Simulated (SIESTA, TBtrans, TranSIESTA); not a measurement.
# Green-function transport: K chain with two Al atoms in line, part 2 of 2

Wanted: T(E) and the current-voltage curve of K chain with two Al atoms in line. The current runs along the third cell vector; the first and last atoms are layers of the leads.

SIESTA 5.4.2, TranSIESTA 5.4.2 and TBtrans 5.4.2; PBEsol, numerical atomic orbitals (DZP), PseudoDojo norm-conserving files converted to PSML; Green functions with half-infinite leads (the session's first sound run).

So far, transmission at the Fermi level: step 4 (transmission at zero bias, case first run) 0.639; step 6 (bias 0.25 V) 0.714; step 8 (bias 0.5 V) 0.738.

## Step 10: Transmission and current under bias, bias 0.75 V

This step: PBEsol, numerical atomic orbitals (DZP), PseudoDojo norm-conserving files converted to PSML; open system by non-equilibrium Green functions (TBtrans 5.4.2).

Input file TBT.fdf:

```
TS.Voltage 0.75 eV
%block TBT.k
  1 0 0 0.0
  0 1 0 0.0
  0 0 1 0.0
%endblock TBT.k
%block TBT.Contour.line
  from -2.0125 eV to 2.0125 eV
  delta 0.025 eV
  method mid-rule
%endblock TBT.Contour.line
TBT.T.Bulk true
TBT.DOS.Gf true
TBT.T.Eig 3
TBT.Elecs.Eta 0.0001 eV
TBT.DOS.A true
TBT.Current.Orb true
%include DEV.fdf
```

Command:

```bash
> OMP_NUM_THREADS=1 mpirun -n 4 tbtrans TBT.fdf > main.tbt0.75.out
```

Elapsed: 0.66 s, on 4 MPI ranks of Arm Neoverse V2, shared host; peak memory 0.2 GiB.

One spin; bias 0.75 V; set to 0 where a lead has no channel. Table of transmission by energy, zero at the mean Fermi level:

```csv
energy (eV),transmission
-2.000,0
-1.900,0
-1.800,0
-1.700,0
-1.600,0
-1.500,0
-1.400,0
-1.300,0
-1.200,0
-1.100,0
-1.000,0
-0.900,0
-0.800,0
-0.700,0
-0.600,0
-0.500,0
-0.400,0
-0.300,0
-0.225,0.482
-0.200,0.481
-0.100,0.408
0.000,0.351
0.100,0.321
0.200,0.311
0.300,0.315
0.400,0.324
0.500,0.330
0.600,0.326
0.700,0.305
0.800,0.272
0.900,0.232
1.000,0.190
1.100,0.143
1.200,0.0662
1.300,3.7e-5
1.400,2.4e-5
1.500,2.7e-5
1.600,9.7e-5
1.700,0.0708
1.800,0.124
1.900,0.0966
1.950,0.691
2.000,0.589
```

The current is 17.9 μA for both spins, so I/V is 0.309 G0. TBtrans prints one spin, half of that.

## Step 11: Transmission and current under bias, bias 1 V

The self-consistent run for this step, of the same form as before, is left out; it ended after 51 cycles with 0.18 electron out of balance. Its potential overshoots the leads' levels.

TBT.fdf, as its differences from that of step 10:

```diff
@@ -1,2 +1,2 @@
-TS.Voltage 0.75 eV
+TS.Voltage 1.0 eV
 %block TBT.k
```

Command:

```bash
> OMP_NUM_THREADS=1 mpirun -n 4 tbtrans TBT.fdf > main.tbt1.out
```

It took 0.66 s on 4 MPI ranks; peak memory 0.2 GiB.

One spin; bias 1 V; set to 0 where a lead has no channel. Transmission against energy, zero at the mean Fermi level:

```csv
energy (eV),transmission
-2.000,0
-1.800,0
-1.600,0
-1.400,0
-1.200,0
-1.000,0
-0.800,0
-0.600,0
-0.400,0
-0.200,0
0.000,0.133
0.200,0.220
0.400,0.318
0.475,0.328
0.600,0.291
0.800,0.183
1.000,0.0907
1.200,2.5e-5
1.400,6.7e-5
1.600,0.184
1.625,0.184
1.800,0.144
2.000,0.0990
```

The current is 10.5 μA for both spins, so I/V is 0.135 G0. TBtrans prints one spin, half of that. It rests on the potential of the step before, which overshoots the leads' levels, so it shares that doubt. By hand: Landauer's sum over the window from -0.5 to 0.5 eV: T at five even points is 0, 0, 0.133, 0.247, 0.325, Simpson's rule gives a mean of 0.131, and I ≈ 77.48 µS × 0.131 × 1 V = 10.2 μA, with sharp Fermi edges.

## Step 12: Transmission and current under bias, bias 1.25 V

The self-consistent run for this step, of the same form as before, is left out; it ended after 26 cycles with 0.20 electron out of balance. Its potential overshoots the leads' levels.

TBT.fdf, as its differences from that of step 11:

```diff
@@ -1,2 +1,2 @@
-TS.Voltage 1.0 eV
+TS.Voltage 1.25 eV
 %block TBT.k
```

Command:

```bash
> OMP_NUM_THREADS=1 mpirun -n 4 tbtrans TBT.fdf > main.tbt1.25.out
```

The job ended after 0.66 s (4 MPI ranks; peak memory 0.2 GiB).

One spin; bias 1.25 V; set to 0 where a lead has no channel. Transmission against energy, zero at the mean Fermi level:

energy (eV), transmission and a bar:
```
   -2.000      0.000 
   -1.800      0.000 
   -1.600      0.000 
   -1.400      0.000 
   -1.200      0.000 
   -1.000      0.000 
   -0.800      0.000 
   -0.600      0.000 
   -0.400      0.000 
   -0.200      0.000 
    0.000      0.045 ####
    0.200      0.224 ###################
    0.375      0.346 ##############################
    0.400      0.343 ##############################
    0.600      0.218 ###################
    0.800      0.112 ##########
    1.000      0.000 
    1.200      0.000 
    1.400      0.000 
    1.500      0.182 ################
    1.600      0.162 ##############
    1.800      0.145 #############
    2.000      0.143 ############
```

The current is 11.6 μA for both spins, so I/V is 0.120 G0. TBtrans prints one spin, half of that. It rests on the potential of the step before, which overshoots the leads' levels, so it shares that doubt.

## Step 13: The open system under bias, bias 1.5 V

This step: PBEsol, numerical atomic orbitals (DZP), PseudoDojo norm-conserving files converted to PSML; open system by non-equilibrium Green functions (TranSIESTA 5.4.2).

The bias moves on to 1.5 V from the last converged density.

Input file DEV.fdf:

```
SystemLabel DEV
NumberOfAtoms 10
NumberOfSpecies 2
%block ChemicalSpeciesLabel
  1 19 K
  2 13 Al
%endblock ChemicalSpeciesLabel
LatticeConstant 1.0 Ang
%block LatticeVectors
  9.000000 0.000000 0.000000
  0.000000 9.000000 0.000000
  0.000000 0.000000 37.457800
%endblock LatticeVectors
AtomicCoordinatesFormat Ang
%block AtomicCoordinatesAndAtomicSpecies
  4.500000 4.500000 2.050000 1
  4.500000 4.500000 6.150000 1
  4.500000 4.500000 10.250000 1
  4.500000 4.500000 14.350000 1
  4.500000 4.500000 17.528900 2
  4.500000 4.500000 19.928900 2
  4.500000 4.500000 23.107800 1
  4.500000 4.500000 27.207800 1
  4.500000 4.500000 31.307800 1
  4.500000 4.500000 35.407800 1
%endblock AtomicCoordinatesAndAtomicSpecies
XC.Functional GGA
XC.Authors PBEsol
PAO.BasisSize DZP
PAO.EnergyShift 0.01 Ry
PAO.SplitNorm 0.15
Mesh.Cutoff 300 Ry
ElectronicTemperature 300 K
Spin non-polarized
MaxSCFIterations 120
SCF.MustConverge true
SCF.DM.Tolerance 0.002
SCF.H.Tolerance 0.03 eV
TS.SCF.DM.Tolerance 0.0001
TS.SCF.H.Tolerance 3.675e-04 Ry
SCF.Mixer.Method Pulay
SCF.Mixer.Weight 0.1
SCF.Mixer.History 4
WriteMullikenPop 1
%block kgrid.MonkhorstPack
  1 0 0 0.0
  0 1 0 0.0
  0 0 5 0.0
%endblock kgrid.MonkhorstPack
%block TS.Elecs
  Left
  Right
%endblock TS.Elecs
%block TS.Elec.Left
  HS ELEC.TSHS
  DM-init bulk
  chemical-potential Left
  semi-inf-direction -A3
  electrode-position 1
  bulk true
  Eta 0.0001 eV
  Out-of-core true
  tbt.Out-of-core false
%endblock TS.Elec.Left
%block TS.Elec.Right
  HS ELEC.TSHS
  DM-init bulk
  chemical-potential Right
  semi-inf-direction +A3
  electrode-position end -1
  bulk true
  Eta 0.0001 eV
  Out-of-core true
  tbt.Out-of-core false
%endblock TS.Elec.Right
%block TS.ChemPots
  Left
  Right
%endblock TS.ChemPots
%block TS.ChemPot.Left
  mu V/2
  contour.eq
    begin
      C-Left
      T-Left
    end
%endblock TS.ChemPot.Left
%block TS.Contour.C-Left
  part circle
  from -60.0 eV + V/2 to -10 kT + V/2
  points 40
  method g-legendre
%endblock TS.Contour.C-Left
%block TS.Contour.T-Left
  part tail
  from prev to inf
  points 10
  method g-fermi
%endblock TS.Contour.T-Left
%block TS.ChemPot.Right
  mu -V/2
  contour.eq
    begin
      C-Right
      T-Right
    end
%endblock TS.ChemPot.Right
%block TS.Contour.C-Right
  part circle
  from -60.0 eV - V/2 to -10 kT - V/2
  points 40
  method g-legendre
%endblock TS.Contour.C-Right
%block TS.Contour.T-Right
  part tail
  from prev to inf
  points 10
  method g-fermi
%endblock TS.Contour.T-Right
TS.Elecs.Neglect.Principal true
TS.Contours.Eq.Pole 2.5 eV
%block TS.Contours.nEq
  neq
%endblock TS.Contours.nEq
%block TS.Contour.nEq.neq
  part line
  from -|V|/2 - 5 kT to |V|/2 + 5 kT
  delta 0.02 eV
  method mid-rule
%endblock TS.Contour.nEq.neq
SaveElectrostaticPotential true
DM.UseSaveDM true
SolutionMethod transiesta
TS.Voltage 1.5 eV
TS.SCF.dQ.Converge false
TS.Contours.nEq.Eta 0.005 eV
```

Command:

```bash
> OMP_NUM_THREADS=1 mpirun -n 4 siesta DEV.fdf > main.scf1.5.out
```

Run time: 47 s. Hardware: 4 MPI ranks; peak memory 1.3 GiB.

Electrostatic, mean over the points within 1.5 Å of the atoms' projections. Potential energy less that at 0 V, bias 1.5 V against z:

z (Å), potential energy less that at 0 V, bias 1.5 V (eV) and a bar from the least value:
```
        0       0.75 ##############################
        2       0.66 #############################
        4       0.55 ###########################
        6       0.52 ##########################
        8       0.08 ####################
       10      -1.20 
       12      -0.34 #############
       14       0.20 ######################
       16      -0.59 #########
       18      -0.87 #####
       20      -0.83 ######
       22      -0.68 ########
       24      -0.73 #######
       26      -0.75 #######
       28      -0.75 #######
       30      -0.77 #######
       32      -0.69 ########
       34      -0.67 ########
       36      -0.70 ########
```

The open region is not held to a fixed charge; it ends 0.15 electron under neutrality, which is much: levels can be shifted. The potential overshoots the leads' levels inside the junction.

## Step 14: Transmission and current under bias, bias 1.5 V

This step: PBEsol, numerical atomic orbitals (DZP), PseudoDojo norm-conserving files converted to PSML; open system by non-equilibrium Green functions (TBtrans 5.4.2).

TBT.fdf, as its differences from that of step 12:

```diff
@@ -1,2 +1,2 @@
-TS.Voltage 1.25 eV
+TS.Voltage 1.5 eV
 %block TBT.k
```

Command:

```bash
> OMP_NUM_THREADS=1 mpirun -n 4 tbtrans TBT.fdf > main.tbt1.5.out
```

Elapsed: 0.67 s, on 4 MPI ranks; peak memory 0.21 GiB.

One spin; bias 1.5 V; set to 0 where a lead has no channel. Table of transmission by energy, zero at the mean Fermi level:

energy (eV), transmission and a bar:
```
   -2.000      0.000 
   -1.900      0.000 
   -1.800      0.000 
   -1.700      0.000 
   -1.600      0.000 
   -1.500      0.000 
   -1.400      0.000 
   -1.300      0.000 
   -1.200      0.000 
   -1.100      0.000 
   -1.000      0.000 
   -0.900      0.000 
   -0.800      0.000 
   -0.700      0.000 
   -0.600      0.000 
   -0.500      0.000 
   -0.400      0.000 
   -0.300      0.000 
   -0.200      0.000 
   -0.100      0.000 
    0.000      0.000 
    0.100      0.000 
    0.200      0.344 ##########################
    0.275      0.398 ##############################
    0.300      0.389 #############################
    0.400      0.295 ######################
    0.500      0.205 ###############
    0.600      0.143 ###########
    0.700      0.098 #######
    0.800      0.053 ####
    0.900      0.000 
    1.000      0.000 
    1.100      0.000 
    1.200      0.000 
    1.300      0.000 
    1.350      0.186 ##############
    1.400      0.179 #############
    1.500      0.160 ############
    1.600      0.153 ###########
    1.700      0.153 ###########
    1.800      0.158 ############
    1.900      0.170 #############
    2.000      0.187 ##############
```

The current is 11.8 μA for both spins, so I/V is 0.101 G0. TBtrans prints one spin, half of that. It rests on the potential of the step before, which overshoots the leads' levels, so it shares that doubt.

## Step 15: Side by side

The runs compared:

```csv
bias (V),"current (A, both spins)"
0.25,1.38e-5
0.5,2.87e-5
0.75,1.79e-5
1,1.05e-5
1.25,1.16e-5
1.5,1.18e-5
```

The runs together. The transmission by energy, zero at the mean Fermi level:

```csv
energy (eV),0.25,0.5,0.75,1,1.25,1.5
-2.000,0,0,0,0,0,0
-1.900,0,0,0,0,0,0
-1.800,0,0,0,0,0,0
-1.700,0,0,0,0,0,0
-1.600,0,0,0,0,0,0
-1.500,0,0,0,0,0,0
-1.400,0,0,0,0,0,0
-1.300,0,0,0,0,0,0
-1.200,0,0,0,0,0,0
-1.100,0,0,0,0,0,0
-1.000,0,0,0,0,0,0
-0.900,0,0,0,0,0,0
-0.800,0,0,0,0,0,0
-0.700,0,0,0,0,0,0
-0.600,0,0,0,0,0,0
-0.500,0.970,0,0,0,0,0
-0.475,0.991,0,0,0,0,0
-0.400,0.981,0,0,0,0,0
-0.300,0.952,0.976,0,0,0,0
-0.250,0.927,0.988,0.435,0,0,0
-0.225,0.911,0.981,0.482,0,0,0
-0.200,0.895,0.966,0.481,0,0,0
-0.100,0.812,0.863,0.408,0.0837,0,0
0.000,0.714,0.738,0.351,0.133,0.0450,0
0.100,0.613,0.623,0.321,0.173,0.131,0
0.200,0.520,0.529,0.311,0.220,0.224,0.344
0.300,0.443,0.456,0.315,0.274,0.317,0.389
0.400,0.380,0.400,0.324,0.318,0.343,0.295
0.475,0.343,0.367,0.330,0.328,0.308,0.225
0.500,0.332,0.357,0.330,0.325,0.290,0.205
0.600,0.294,0.323,0.326,0.291,0.218,0.143
0.700,0.266,0.296,0.305,0.237,0.158,0.0982
0.800,0.243,0.273,0.272,0.183,0.112,0.0530
0.900,0.225,0.252,0.232,0.136,0.0686,3.1e-5
1.000,0.208,0.232,0.190,0.0907,4.9e-5,1.9e-5
1.100,0.192,0.210,0.143,2.6e-4,2.1e-5,2.2e-5
1.200,0.172,0.180,0.0662,2.5e-5,2.7e-5,3.7e-5
1.300,0.145,0.120,3.7e-5,2.4e-5,3.5e-5,2.8e-4
1.400,0.101,6.2e-5,2.4e-5,6.7e-5,1.1e-4,0.179
1.500,7.5e-5,3.1e-5,2.7e-5,1.2e-4,0.182,0.160
1.600,6.6e-5,3.0e-5,9.7e-5,0.184,0.162,0.153
1.625,1.7e-4,3.5e-5,1.9e-4,0.184,0.159,0.153
1.700,1.73,1.6e-4,0.0708,0.167,0.151,0.153
1.775,1.99,0.0219,0.125,0.150,0.146,0.156
1.800,1.95,1.45,0.124,0.144,0.145,0.158
1.900,1.52,1.98,0.0966,0.125,0.144,0.170
1.950,1.31,1.82,0.691,0.114,0.143,0.178
2.000,1.14,1.56,0.589,0.0990,0.143,0.187
```

## Step 16: The I-V curve, case first run

This step: PBEsol, numerical atomic orbitals (DZP), PseudoDojo norm-conserving files converted to PSML; open system by non-equilibrium Green functions (SIESTA post-processed).

The currents of all voltages are gathered, beside the estimate that a fixed zero-bias T(E) would give.

The current through one cell, both spins by bias:

```csv
bias (V),self-consistent (μA),from the zero-bias transmission (μA)
0.000,0,0
0.250,13.8,12.3
0.500,28.7,24.6
0.750,17.9,36.6
1.000,10.5,48.6
1.250,11.6,59.5
1.500,11.8,63.5
```

## Step 17: Self-consistent junction, 0 V: weight = 0.01 and history = 6

This step: PBEsol, numerical atomic orbitals (DZP), PseudoDojo norm-conserving files converted to PSML; open system by non-equilibrium Green functions (TranSIESTA 5.4.2).

Changed here: weight 0.01, history 6. The mixing changes the road to self-consistency and should leave the result alone.

DEV.fdf, as its differences from that of step 13:

```diff
@@ -34,3 +34,3 @@
 Spin non-polarized
-MaxSCFIterations 120
+MaxSCFIterations 200
 SCF.MustConverge true
@@ -39,6 +39,6 @@
 TS.SCF.DM.Tolerance 0.0001
-TS.SCF.H.Tolerance 3.675e-04 Ry
+TS.SCF.H.Tolerance 2.205e-04 Ry
 SCF.Mixer.Method Pulay
-SCF.Mixer.Weight 0.1
-SCF.Mixer.History 4
+SCF.Mixer.Weight 0.01
+SCF.Mixer.History 6
 WriteMullikenPop 1
@@ -133,3 +133,3 @@
 SolutionMethod transiesta
-TS.Voltage 1.5 eV
+TS.Voltage 0 eV
 TS.SCF.dQ.Converge false
```

Command:

```bash
> OMP_NUM_THREADS=1 mpirun -n 4 siesta DEV.fdf > main.v0.scf0.out
```

The job ended after 74 s (4 MPI ranks; peak memory 1.3 GiB).

Numbers from this step:

```
excess charge of the open region : 0.0118 e
```

The open region is not held to a fixed charge; it ends 0.012 electron over neutrality, which is small. The largest force on an atom between the electrode layers and over 3 Å from them is 1.0 eV/Å, so this geometry lies well off its minimum at this level.

## Step 18: Transmission at zero bias: weight = 0.01 and history = 6

This step: PBEsol, numerical atomic orbitals (DZP), PseudoDojo norm-conserving files converted to PSML; open system by non-equilibrium Green functions (TBtrans 5.4.2).

TBT.fdf, as its differences from that of step 14:

```diff
@@ -1,2 +1,2 @@
-TS.Voltage 1.5 eV
+TS.Voltage 0 eV
 %block TBT.k
```

Command:

```bash
> OMP_NUM_THREADS=1 mpirun -n 4 tbtrans TBT.fdf > main.v0.tbt0.out
```

Run time: 0.67 s. Hardware: 4 MPI ranks; peak memory 0.21 GiB.

This step gave:

| Quantity | Value |
| --- | --- |
| transmission at the Fermi level | 0.6388 |
| conductance | 0.6383 G₀ |
| thermopower | 9.891 μV/K |

One spin; set to 0 where a lead has no channel. The transmission by energy, zero at the Fermi level:

energy (eV), transmission and a bar:
```
   -2.000       0.00 
   -1.800       0.00 
   -1.600       0.00 
   -1.400       0.00 
   -1.200       0.00 
   -1.000       0.00 
   -0.800       0.00 
   -0.600       0.96 ###############
   -0.575       1.00 ###############
   -0.400       0.89 ##############
   -0.200       0.79 ############
    0.000       0.64 ##########
    0.200       0.47 #######
    0.400       0.34 #####
    0.600       0.27 ####
    0.800       0.22 ###
    1.000       0.19 ###
    1.200       0.16 ##
    1.400       0.12 ##
    1.600       1.09 #################
    1.675       1.98 ##############################
    1.800       1.32 ####################
    2.000       0.84 #############
```

The conductance is 0.638 G0, within 0.5 % of that of the case first run. At the Fermi level one eigenchannel carries it, with T = 0.64.

## Step 19: The I-V curve, case weight 0.01, history 6

This step: PBEsol, numerical atomic orbitals (DZP), PseudoDojo norm-conserving files converted to PSML; open system by non-equilibrium Green functions (SIESTA post-processed).

Table of current through one cell, both spins by bias:

```csv
bias (V),self-consistent (μA),from the zero-bias transmission (μA)
0.000,0,0
0.250,13.8,12.3
0.500,28.7,24.6
```

## Step 20: Results

```json
{
 "conductance, first run": "0.638 G₀",
 "conductance, weight 0.01, history 6": "0.638 G₀",
 "current at 1.5 V, first run": "11.8 μA",
 "current at 0.5 V, weight 0.01, history 6": "28.7 μA"
}
```

The junction conducts 0.638 G0 at zero bias and carries 11.8 μA at 1.5 V. In the case first run the junction passes 64 % of what the lead's channels allow. At 1.5 V the self-consistent current is 0.19 times what the zero-bias transmission gives. The current falls with rising bias somewhere in the sweep (negative differential resistance); finite bands of thin leads often cause that. Under bias the potential overshoots the leads' levels inside the junction. The geometry stands as built, unrelaxed; at zero bias the first case bears forces up to 1.0 eV/Å on atoms away from the electrode layers. The open region's charge is off by over 0.1 electron in 2 of the runs shown, so levels there can be shifted. The leads are evenly spaced chains of single atoms, an idealisation: real ones can dimerise or buckle, and some carry moments. Of the session's 24 records, 7 are not shown: repeated electrode runs and relaxations, cycles of the same form as earlier ones, some side tests of settings, or summaries that rest on unsound runs.

[Logs are printed without paths, hosts, clocks, repeated set-up lines and the standing remarks that a program may print on its own settings, such as how far it seeks lower states.]

[Hosts, paths, dates, database ids (printed as entryN), source tags and the programs' standing remarks are cut or masked in the printed files.]
